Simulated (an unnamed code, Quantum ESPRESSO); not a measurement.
# silicene, 3×3 cell, one Si replaced by C: simulated STM images, part 4 of 5

Wanted: constant-height and constant-current maps of silicene, 3×3 cell, one Si replaced by C.

Quantum ESPRESSO 7.5; plane-wave DFT, PBE, GBRV ultrasoft pseudopotentials; geometry and cross-check by the unnamed code with PAW datasets.

So far. Step 2 (Geometry from the unnamed code): The relaxation lowers the energy by 129 meV an atom. Step 4 (Electrostatic potential): A straight line through the vacuum has a slope of 4 meV/Å; the tail of the density may enter that fit.

## 8. States from -0.4 to 0.4 eV

ildos2.in

```
&inputpp
  prefix = 'nscf'
  outdir = './out'
  filplot = 'ildos2.dat'
  plot_num = 10
  emin = -2.7553
  emax = -1.9553
/
```

Command:

```sh
OMP_NUM_THREADS=1 mpirun -n 4 pp.x -in ildos2.in > ildos2.out
```

This step gave:

| Quantity | Value |
| --- | --- |
| decay constant κ of the states from -0.4 to 0.4 eV (the density falls as exp(−2κz)) | 1.393 Å⁻¹ |

Window -0.4 to 0.4 eV. Planar mean of the window's density against height over the top atom:

```
height over the top atom (Å)  planar mean of the window's density (e/Å³)
                        1.50                                     0.00120
                        1.70                                      7.5e-4
                        1.90                                      4.6e-4
                        2.10                                      2.7e-4
                        2.30                                      1.6e-4
                        2.50                                      9.5e-5
                        2.70                                      5.5e-5
                        2.90                                      3.2e-5
                        3.10                                      1.8e-5
                        3.30                                      1.1e-5
                        3.50                                      6.0e-6
                        3.70                                      3.4e-6
                        3.90                                      1.9e-6
                        4.10                                      1.1e-6
                        4.30                                      6.4e-7
                        4.50                                      3.5e-7
                        4.70                                      1.9e-7
                        4.90                                      9.9e-8
```

Density over a1 and a2. Window -0.4 to 0.4 eV about the Fermi level; constant height, 2.5 Å over the top atom.

Ten even steps from '0' (0.08 × 1e-4 e/Å³) to '9' (2.23 × 1e-4 e/Å³), each cell a mean:
```
123689875310001234432000024689875310
246899864211123455432111246899864222
467998653222334555432223457898754333
556665444333334444333334456665544444
333333344433222223344433333334444443
111122344321000122343321111123344322
000123443210000123443210000123443210
001245554210012355543100001234443100
123578865322346788653111123455542111
346899976545679998643222345566543222
567999876667789987543333445555433334
456666677666666554444443333333344444
233345566554333333444332211223344433
111223444321111223443211000123444321
000112221100012345543200001235554210
000001100001134677653100012467764311
110000001123468998643111235799875432
210001123456789987543333457999876543
210012345667777765444334456787776653
100123566665544333344433334456676543
000135676543211122343221112345676531
001356776421000123332100002357775420
```
Columns: a1 from 0 to 0.972; rows upwards: a2 from 0 to 0.972.

## 9. The same in the unnamed code

A second code with its own PAW datasets, on the same atoms.

Level of this step: plane-wave DFT, PBE, unnamed-code PAW (unnamed code).

input.yaml

```yaml
crystal:
  lattice:
    - [11.61, 0.0, 0.0]
    - [-5.805, 10.0545549379, 0.0]
    - [0.0, 0.0, 15.45]
  atoms:
    - { symbol: Si, position: [0.2050625227, 0.1282708106, 0.4915555674] }
    - { symbol: Si, position: [0.2050625227, 0.4101250455, 0.4915555674] }
    - { symbol: Si, position: [0.2218066159, 0.7775699746, 0.4867683307] }
    - { symbol: Si, position: [0.5557633587, 0.1115267175, 0.4867683307] }
    - { symbol: Si, position: [0.5545914786, 0.4439624059, 0.4892828761] }
    - { symbol: Si, position: [0.5557633587, 0.7775699746, 0.4867683307] }
    - { symbol: Si, position: [0.9232082879, 0.1282708106, 0.4915555674] }
    - { symbol: Si, position: [0.8893709274, 0.4439624059, 0.4892828761] }
    - { symbol: Si, position: [0.8893709274, 0.7787418548, 0.4892828761] }
    - { symbol: C, position: [0.1111111111, 0.2222222222, 0.4978904363] }
    - { symbol: Si, position: [0.1123664439, 0.5473575916, 0.5117012713] }
    - { symbol: Si, position: [0.1123664439, 0.8983421857, 0.5117012713] }
    - { symbol: Si, position: [0.4349911477, 0.2209668894, 0.5117012713] }
    - { symbol: Si, position: [0.4349911477, 0.5473575916, 0.5117012713] }
    - { symbol: Si, position: [0.4444444444, 0.8888888889, 0.5144397214] }
    - { symbol: Si, position: [0.7859757418, 0.2209668894, 0.5117012713] }
    - { symbol: Si, position: [0.7777777778, 0.5555555556, 0.5146418919] }
    - { symbol: Si, position: [0.7859757418, 0.8983421857, 0.5117012713] }
kpoints:
  mp_grid: { grid: [5, 5, 1] }
hamiltonian:
  xc: pbe
scf:
  occupations: { method: fermi_dirac, width: 0.05 }
  convergence: { dr2_threshold: 1.0e-08 }
output:
  band_densities:
    - { e_range: [-1.0, 0.0] }
    - { e_range: [0.0, 1.0] }
    - { e_range: [-0.4, 0.4] }
  write_potential: true
  write_density: true
  volumetric_format: npy
```

Command:

```sh
dft run input.yaml --threads 4 --pin off --max-ram 8192MiB --backend cpu --events-out ev --progress --plain --runs-dir out
```

Numbers of over 12 decimals in the logs are rounded to 6 here.

The log of the run:

```text
[...]
Crystal: 18 atoms, lattice volume = 1803.531 Å³
Basis set: ecut = 420 eV, 35325 PW (Γ)
Bands: 54, of which v1, the nominal top of the filled ones, is band 36 counted from 1 (35 counted from 0)
Symmetry: 6 space group operations
[...]
k-points: 5 of 25 (time reversal used)
[...]
SCF iter   1: F=—  HF=-11047.122338 eV  |F-HF|=—  |Δ(HF+E_count)|=         —  Δρ=1.45e-3  dr2=1.08e-1  ethr=1.77e-3  ⟨swp⟩=9.6  Hψ=1685  notcnv=0  defer=3
[...]
SCF iter  10: F=-11047.154507 eV  HF=-11047.154507 eV  |F-HF|=2.02e-9  |Δ(HF+E_count)|=   3.56e-8  Δρ=2.95e-7  dr2=2.49e-9  ethr=1.39e-11  ⟨swp⟩=14.4  Hψ=1062  notcnv=0
SCF 1 converged in 10 iterations: F = -11047.154507 eV  dr2 = 2.49e-9
[...]
WARN: The output density's exchange-correlation potential varies sharply where the density is thin. Do not read a vacuum level from v_tot or v_xc, or from such a field of the output density. On a cell that repeats whose density bears no net charge and no dipole along the vacuum's axis use v_es (v_loc + v_h of the components); under efield.dipole_correction with no amplitude use v_es + v_field, which holds any externa [...]
SCF converged after 10 iterations
Free energy (F): -11047.154507 eV
[...]
Internal energy: -11047.145702 eV  (E = F + TS)
E sigma→0 (E₀):  -11047.150104 eV
Entropy (-TS):   -0.008805 eV (-0.489 meV/atom)
Fermi energy:    -2.343609 eV
[...]
--- Band table (eV; the first three rows and the last of 5) ---
  k-point 0: bands = [... 32 lower, -3.8143, -3.8143, -2.7319, -2.3157, -2.3157, -2.2806, -2.0599, -1.4747, ... 14 higher]
  k-point 1: bands = [... 32 lower, -3.8674, -3.7793, -2.9704, -2.7302, -2.1019, -1.8905, -1.8607, -1.4124, ... 14 higher]
  k-point 2: bands = [... 32 lower, -3.5617, -3.4432, -3.2838, -3.1588, -1.8480, -1.6999, -1.5435, -1.5112, ... 14 higher]
  k-point 4: bands = [... 32 lower, -3.6417, -3.3796, -3.2273, -3.1808, -1.8169, -1.7694, -1.6261, -1.4215, ... 14 higher]
--- Band densities, each state counted as filled ---
  window                                       electrons  max residual (eV)  cut levels
  e_range: [-1, 0]                              3.920000             1.4e-5           0
  e_range: [0, 1]                               8.160000             3.4e-4           0
  e_range: [-0.4, 0.4]                          1.840000             2.0e-4           0
```

Wall time 21 s (4 threads); peak memory 2.3 GiB; 81 s of CPU time.

Read from the output:

```
free energy                                                                         : -11047.1545 eV
energy at zero smearing                                                             : -11047.1501 eV
smearing term TS                                                                    : 0.008805 eV
Fermi energy                                                                        : -2.344 eV
corrugation, -1 to 0 eV, current set at 3.5 Å                                       : 1.390 Å
decay constant κ of the states from -1 to 0 eV (the density falls as exp(−2κz))     : 1.431 Å⁻¹
apparent barrier height (κ/0.512)², -1 to 0 eV                                      : 7.798 eV
corrugation, 0 to 1 eV, current set at 2.5 Å                                        : 0.9601 Å
corrugation, 0 to 1 eV, current set at 3.5 Å                                        : 0.7636 Å
decay constant κ of the states from 0 to 1 eV (the density falls as exp(−2κz))      : 1.293 Å⁻¹
apparent barrier height (κ/0.512)², 0 to 1 eV                                       : 6.373 eV
corrugation, -0.4 to 0.4 eV, current set at 2.5 Å                                   : 1.218 Å
corrugation, -0.4 to 0.4 eV, current set at 3.5 Å                                   : 0.8833 Å
decay constant κ of the states from -0.4 to 0.4 eV (the density falls as exp(−2κz)) : 1.389 Å⁻¹
```

Tip height over the top atom over a1 and a2. Window -1 to 0 eV about the Fermi level; constant current, set by the mean density at 3.5 Å.

Ten even steps from '_' (2.51 Å) to '@' (3.84 Å), each cell a mean:
```
++**%%%%@@@@%%##++----++##%%%%%%%%##++----**##%%@@@@%%##**==
**##%%@@@@%%##**++++**##%%@@@@@@%%##++++**##%%@@@@%%%%**++++
##%%%%%%%%%%##****##%%%%@@@@@@%%%%##****##%%%%%%%%%%##**++**
####%%%%############%%%%@@@@%%%%##########%%%%%%##****++++**
******####################################**********++++++**
====++****######****++++******####****++++====++********++++
::--==**######**++--::--++**######**++--::--++**########++==
::==++####%%##**++----==**########**==::--++##%%%%%%%%##**==
==**##%%%%%%%%##******##%%%%%%%%##**====**%%%%@@@@@@%%##**==
**##%%@@@@@@%%%%##%%%%%%@@@@%%##**++++**##@@@@@@@@@@%%##**++
##%%%%@@@@@@%%%%%%%%@@@@@@%%%%##**++**##%%@@@@@@@@%%##**++**
####%%%%%%%%%%%%%%%%%%%%%%####**++++**##%%%%%%%%%%##**++++**
**######%%%%%%%%%%######****++++++++****######******++++++++
++++******####******++++++++++****++++======++++++****++++++
----====++++======--==++****####**++==::::--++**######**++==
--::::::::::::::--==**##%%%%%%####**==--==++**##%%%%%%##**++
==::..____..--==**##%%%%@@@@%%%%##**++++**##%%%%@@@@%%%%##**
++--..__::==**####%%@@@@@@%%%%####****####%%%%@@@@@@%%%%##**
++::..::==**##%%%%%%%%%%%%%%##############%%%%%%@@@@%%%%##**
==::::++**##%%%%%%%%%%####****########****####%%%%%%%%%%##**
----==**%%%%%%%%%%**++++++****######**++==++**##%%%%%%%%##**
--==**%%%%@@%%%%**==::--++####%%####++--::==**##%%@@%%%%**++
```
Columns: a1 from 0 to 0.975; rows upwards: a2 from 0 to 0.975.

Tip height over the top atom over a1 and a2. Window 0 to 1 eV about the Fermi level; constant current, set by the mean density at 2.5 Å.

Values in Å, 12 rows by 16 columns, each cell a mean:
```
2.48 2.68 2.74 2.61 2.35 2.26 2.45 2.59 2.54 2.34 2.26 2.47 2.70 2.74 2.59 2.40
2.57 2.69 2.62 2.43 2.33 2.44 2.60 2.62 2.49 2.34 2.37 2.58 2.70 2.62 2.42 2.38
2.43 2.42 2.34 2.34 2.36 2.40 2.44 2.41 2.37 2.33 2.33 2.42 2.44 2.40 2.36 2.38
2.22 2.24 2.34 2.38 2.30 2.22 2.27 2.35 2.37 2.28 2.20 2.27 2.41 2.48 2.45 2.32
2.32 2.51 2.63 2.58 2.41 2.39 2.56 2.64 2.54 2.35 2.30 2.50 2.69 2.70 2.54 2.33
2.54 2.72 2.74 2.62 2.53 2.63 2.75 2.71 2.51 2.37 2.47 2.68 2.77 2.67 2.45 2.37
2.54 2.64 2.63 2.60 2.60 2.63 2.60 2.47 2.37 2.38 2.47 2.56 2.53 2.43 2.37 2.39
2.39 2.42 2.44 2.45 2.43 2.42 2.40 2.42 2.43 2.35 2.29 2.30 2.36 2.43 2.42 2.37
2.26 2.06 2.02 2.11 2.32 2.47 2.61 2.67 2.56 2.33 2.21 2.36 2.60 2.67 2.59 2.45
2.21 1.91 2.04 2.36 2.55 2.66 2.75 2.69 2.46 2.29 2.34 2.57 2.74 2.72 2.62 2.50
2.24 2.18 2.45 2.58 2.58 2.58 2.54 2.42 2.35 2.33 2.37 2.52 2.59 2.59 2.60 2.50
2.34 2.48 2.63 2.61 2.45 2.32 2.27 2.35 2.42 2.33 2.24 2.34 2.50 2.62 2.61 2.47
```
Columns: a1 from 0 to 0.975; rows upwards: a2 from 0 to 0.975.

(Continued in part 5 of 5.)

[Logs are printed without paths, hosts, clocks, repeated set-up lines and the standing remarks that a program may print on its own settings, such as how far it seeks lower states.]

[Hosts, paths, dates, database ids (printed as entryN), source tags and the programs' standing remarks are cut or masked in the printed files.]

[Maps of the electrostatic potential energy from the unnamed code leave out the sawtooth potential of an applied field or a dipole correction, so their vacuum need not be flat; planar profiles and work functions include it.]
